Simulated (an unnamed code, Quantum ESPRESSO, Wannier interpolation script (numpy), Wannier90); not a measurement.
# free-standing triangular V monolayer, spacing 3.216 A in the unnamed code and in Quantum ESPRESSO with Wannier90, part 2 of 2

The same cell of free-standing triangular V monolayer, spacing 3.216 A goes through two programs. Which numbers are robust?

unnamed code, and Quantum ESPRESSO with Wannier90; PBE, plane waves, spinors with spin–orbit coupling; Wannier interpolation.

So far. Step 4 (Interpolation on dense meshes): On the meshes from coarse to fine the spin Hall component z:xy at 300 K reads -0.025, -0.034 and -0.033 (hbar/e) e²/h. The value is small, and the last step changes it by about 0.001. Step 5 (SCF on spinors, Quantum ESPRESSO): The run ends ferromagnetic, in the typed pattern.

## 8. Wannier90

Level of this step: PBE plane-wave DFT on spinors with spin-orbit coupling, PseudoDojo norm-conserving fully relativistic potentials; Wannier functions (Wannier90).

The subspace is chosen for smoothness across the zone with the frozen states kept; with no localisation steps the functions are the projections of the trial orbitals on that subspace.

File w.win:

```
num_wann = 18
num_bands = 81
exclude_bands = 1-8
dis_win_max = 22.67
dis_froz_max = 1.28
dis_num_iter = 100
dis_conv_tol = 1e-7
dis_mix_ratio = 0.8
num_iter = 0
conv_tol = 1e-6
conv_window = 4
num_print_cycles = 50
guiding_centres = true
spinors = true
spn_formatted = true
write_u_matrices = true
begin projections
f=0.000000,0.000000,0.500000:s;p;d
end projections
begin unit_cell_cart
ang
 3.21600000 0.00000000 0.00000000
 -1.60800000 2.78513800 0.00000000
 0.00000000 0.00000000 14.00000000
end unit_cell_cart
begin atoms_frac
V 0.00000000 0.00000000 0.50000000
end atoms_frac
mp_grid = 5 5 1
begin kpoints
 0.0000000000 0.0000000000 0.0000000000
 0.0000000000 0.2000000000 0.0000000000
 0.0000000000 0.4000000000 0.0000000000
 ... (the rest of the uniform mesh)
end kpoints
```

Command:

```sh
OMP_NUM_THREADS=1 mpirun -n 2 wannier90.x w > wannier90.out
```

What it wrote:

```text
[excerpt: banners, tables of k-points and intermediate centres left out]
                                    SYSTEM
                                    ------
                              Lattice Vectors (Ang)
                    a_1     3.216000   0.000000   0.000000
                    a_2    -1.608000   2.785138   0.000000
                    a_3     0.000000   0.000000  14.000000
                   Unit Cell Volume:     125.39805  (Ang^3)
                        Reciprocal-Space Vectors (Ang^-1)
                    b_1     1.953727   1.127985  -0.000000
[...]
 All done: wannier90 exiting
```

This step gave:

* gauge-invariant spread: 18.55 Å²
* diagonal spread: 1.52e-5 Å²
* off-diagonal spread: 12.76 Å²
* total spread: 31.31 Å²

Interpolated by postw90 (geninterp) along a path through the zone, the model misses the run's bands near the Fermi energy by 35 meV r.m.s. (229 meV at most).

## 9. Berry-phase sums

The same sums are made on Wannier90's model.

A script takes Wannier90's subspace and gauge as they are, with no iterations of its own, and reads the exact spin matrices. Pairs of states closer than 0.02 eV are damped in the spin and orbital sums (the key broadening serves the optics alone). Meshes are rounded to multiples of the Wannier mesh, and the results are averaged over the point group, which imposes its zeros and equalities. The key l_leaves_out drops the listed p shells from the orbital operator. The cell holds 14.0 Å along the normal, vacuum included. Logs give S/cm of that cell; tables and results give the sheet's conductance, and components with a current or field along the normal have no meaning. The axis is that of the majority spin, which the programs print as a positive magnetization.

File berry.in:

```
seed = w
model = wannier90
reduce_mesh = true
fermi_energy = -1.71973
temperature = 300
threads = 2
electrons = 5
moments = 0.000 0.000 3.213
meshes = 60 60 1  125 125 1  190 190 1
outer_window = -6.13 22.67
frozen_window = -6.13 1.28
l_leaves_out = 2  # p shells of the metals
broadening = 0.05
plane = -0.5 -0.5 -0.0  1 0 0  0 1 0
plane_points = 61
node_window = 0.2
node_mesh = 14
```

Command:

```sh
python berry.py berry.in
```

What it wrote:

```text
Wannier interpolation of Berry-phase quantities

 bands 81, functions 18, k-points 25 (5 5 1), neighbours 8
 states in the outer window: 68 to 77; frozen: 10 to 12
 subspace: Omega_I = 18.5516 A^2 [...]; least singular value of the projections 2.35e-01; [...]; share on the trial orbitals 0.9765
 total spread 31.3127 A^2
   n      centre (A)                     spread (A^2)
   1    0.0000    0.0000    7.0000     2.4615
   2    0.0000    0.0000    7.0000     2.5687
   3    0.0000    0.0000    7.0000     3.2794
   4    0.0000    0.0000    7.0000     2.9982
   5    0.0000    0.0000    7.0000     2.6951
   6    0.0000    0.0000    7.0000     2.7728
[...]
sums are averaged over 24 operations of the point group (12 with time reversal)
 Fermi level of the model for 5 electrons at 300 K: -1.6704 eV (+49 meV from the typed one)
 model ready after 1 s

 anomalous Hall conductivity at the Fermi level (S/cm)
   mesh            T = 0: yz          zx          xy    |  T: yz          zx          xy       seconds   points summed
   60   60    1          0.0         0.0       -23.9  |         0.0         0.0       -43.6       0.9      3600
  125  125    1          0.0         0.0       -30.5  |         0.0         0.0       -40.4       0.4      1625
  190  190    1          0.0         0.0       -34.3  |         0.0         0.0       -52.1       0.9      3500
 mesh 60 60 1: spin Hall z:xy x:yz y:zx      -8.9      -0.6     -13.1; orbital     705.8    -104.4      35.0; Nernst   0.000   0.000  -0.054
 mesh 125 125 1: spin Hall z:xy x:yz y:zx      -8.2      -0.6     -15.4; orbital     705.7    -104.2      34.8; Nernst   0.000   0.000   0.144
 mesh 190 190 1: spin Hall z:xy x:yz y:zx     -10.0      -0.6     -15.0; orbital     706.4    -104.3      34.9; Nernst   0.000   0.000  -0.038
 largest part removed by the averaging on the shifted mesh 60 60 1 (noise of model and mesh): ahc 0, shc 1, ohc 0

 at the Fermi level, T = 300 K: states below 5.000, density of states 2.474 /eV a cell
 anomalous Nernst conductivity yz zx xy (A/(m K)):     0.000     0.000    -0.038
 plasma energies xx yy zz (eV):    2.862    2.862    0.000
 spin moment of the model (muB):    0.000    0.000    3.912
 orbital moment about the atoms (muB):   0.0000   0.0000  -0.0482
 spin Hall conductivity ((hbar/e) S/cm); rows current, columns field
   x         0.0        0.0        0.0
             0.0        0.0       -0.6
             0.0       15.0        0.0
   y         0.0        0.0        0.6
             0.0        0.0        0.0
           -15.0        0.0        0.0
   z         0.0      -10.0        0.0
            10.0        0.0        0.0
             0.0        0.0        0.0
 orbital (atom-centred) Hall conductivity ((hbar/e) S/cm); rows current, columns field
   x         0.0        0.0        0.0
             0.0        0.0     -104.3
             0.0      -34.9        0.0
   y         0.0        0.0      104.3
             0.0        0.0        0.0
            34.9        0.0        0.0
   z         0.0      706.4        0.0
          -706.4        0.0        0.0
             0.0        0.0        0.0
[...]
curvature map on 61 x 61 points: largest |Omega| x y z (A^2)        0.0        0.0       12.1

 touching points of neighbouring bands within 0.2 eV: 19 found (0 s; the search isn't exhaustive)
    k (fractional)              lower band  E-EF (eV)  Chern number
   0.0133   0.2936   0.0000        6       0.194 line or unresolved
   0.2936   0.0133   0.0000        6       0.194 line or unresolved
  -0.4174   0.4466   0.0000        5       0.136 line or unresolved
   0.4465  -0.4174   0.0000        5       0.136 line or unresolved
   0.1559   0.1525   0.0000        6       0.149 line or unresolved
  -0.4175   0.4264   0.0000        4       0.079 line or unresolved
   0.4264  -0.4175   0.0000        4       0.079 line or unresolved
  -0.4141  -0.0558   0.0000        4       0.079 line or unresolved
  -0.0562  -0.4141   0.0000        4       0.079 line or unresolved
   0.0740   0.2393   0.0000        6       0.174 line or unresolved
   0.2392   0.0741   0.0000        6       0.174 line or unresolved
   0.0103   0.4171   0.0000        4       0.081 line or unresolved
   0.4171   0.0103   0.0000        4       0.081 line or unresolved
  -0.2757   0.3125   0.0000        6       0.189 line or unresolved
   0.3125  -0.2754   0.0000        6       0.189 line or unresolved
  -0.4628   0.0407   0.0000        5       0.175 line or unresolved
   0.0406  -0.4627   0.0000        5       0.174 line or unresolved
  -0.1343   0.3088   0.0000        6       0.151 line or unresolved
   0.3088  -0.1345   0.0000        6       0.151 line or unresolved

 done after 4 s
```

Wall time 4 s (2 threads); peak memory 0.16 GiB; 6.3 s of CPU time.

Counting electrons on the dense mesh moves the Fermi energy by +49 meV from the typed one; the mesh and smearing of the self-consistent run and the miss of the model all enter. All sums of the script use the moved value.

The model follows the run's bands within 1.5 eV of the Fermi energy to 35 meV r.m.s. and 229 meV at worst, inside the 50 and 400 meV that were set as limits.

On the meshes from coarse to fine the Hall conductance at 300 K reads -0.158, -0.146 and -0.188 e²/h. The last step changes it by about 22 %, so the sum is not converged.

On the meshes from coarse to fine the spin Hall component z:xy at 300 K reads -0.032, -0.030 and -0.036 (hbar/e) e²/h. The value is small, and the last step changes it by about 0.007.

## 10. The two chains compared

Potentials: norm-conserving in the unnamed code, norm-conserving in Quantum ESPRESSO (the same PseudoDojo files). Cutoffs 910 and 966 eV, self-consistent meshes 8×8×1 and 8×8×1, smearing 0.05 and 0.05 eV.

| quantity | unnamed code | Quantum ESPRESSO |
| --- | --- | --- |
| Hall conductivity, xy (e²/h) | -0.166 | -0.188 |
| spin Hall conductivity ((hbar/e) e²/h) | -0.033 | -0.036 |
| miss along the path near the Fermi energy, r.m.s. (eV) | 0.04032 | 0.0354 |

The runs together. Anomalous Hall conductivity against shift of the Fermi energy, zero at the neutral filling:

```csv
shift of the Fermi energy (eV),unnamed code (e²/h),Quantum ESPRESSO (e²/h)
-1.50,0.121,0.1
-1.35,0.702,0.576
-1.20,0.448,0.225
-1.05,-0.243,-0.178
-0.95,0.055,0.029
-0.80,0.308,0.274
-0.65,0.932,0.898
-0.50,0.369,0.434
-0.35,-0.199,0.134
-0.20,0.013,0.02
-0.05,-0.113,-0.158
0.00,-0.166,-0.188
0.05,-0.157,-0.158
0.20,-0.089,-0.096
0.35,-0.434,-0.457
0.50,-0.14,-0.229
0.65,-0.015,-1.57
0.80,-0.046,-0.117
0.95,-0.065,-0.072
1.05,-0.216,-0.269
1.20,-0.038,0.023
1.35,-0.22,-0.196
1.50,-0.253,-0.25
```

## 11. What came out

```json
{"Hall conductivity, xy, the unnamed code": "-0.166 e²/h", "Hall conductivity, xy, Quantum ESPRESSO": "-0.188 e²/h", "spin Hall conductivity, the unnamed code": "-0.033 (hbar/e) e²/h", "spin Hall conductivity, Quantum ESPRESSO": "-0.036 (hbar/e) e²/h"}
```

What this shows: The Hall conductivities, -0.166 and -0.188, differ by 12 % of the larger, which lies inside the last mesh step of the sums (0.042), so no difference between the programs is shown. At the Fermi energy the spin Hall values are small in both programs, -0.033 and -0.036. A shift of the Fermi energy by ±0.1 eV moves the largest component of the unnamed-code model between -0.166 and -0.032 e²/h, so doping, disorder or another functional can change it much. In doubt for Quantum ESPRESSO: the Hall value (not converged in the mesh). Over the scan the two curves (xy) lie furthest apart at a shift of 0.65 eV (-0.015 against -1.57), which is 99 % of the larger curve's peak. Both models are summed by one script on like meshes, so this tests the states and the Wannier functions, not the sum. The spin operators differ too: projected for the unnamed code, exact for Quantum ESPRESSO. The self-consistent runs give net moments of 3.85 and 3.85 μB a cell. In the results only the spin Hall component with the spin along the moments is given; where spin–orbit splittings are small, it also hangs on the damping of close pairs (0.02 eV here). Only the intrinsic part is computed; wherever there are carriers, scattering adds side-jump and skew parts of either sign. The typed magnetic state was kept; it was not shown to be the lowest, and a real sample may order otherwise. The atoms were not relaxed.

[Logs and program files are shortened in this print: banners, set-up blocks, solver, clock and traceback lines can be left out without a mark of their own.]

[Logs are printed without paths, hosts, clocks, repeated set-up lines and the standing remarks that a program may print on its own settings, such as how far it seeks lower states.]

[Hosts, paths, dates, database ids (printed as entryN), source tags and the programs' standing remarks are cut or masked in the printed files.]

[Where a cell is said to come from a database of computed structures, the database is the Materials Project.]

[Lattice constants of own cells that a recipe calls measured were typed without a cited source.]

[This study's Quantum ESPRESSO runs used version 7.5.]
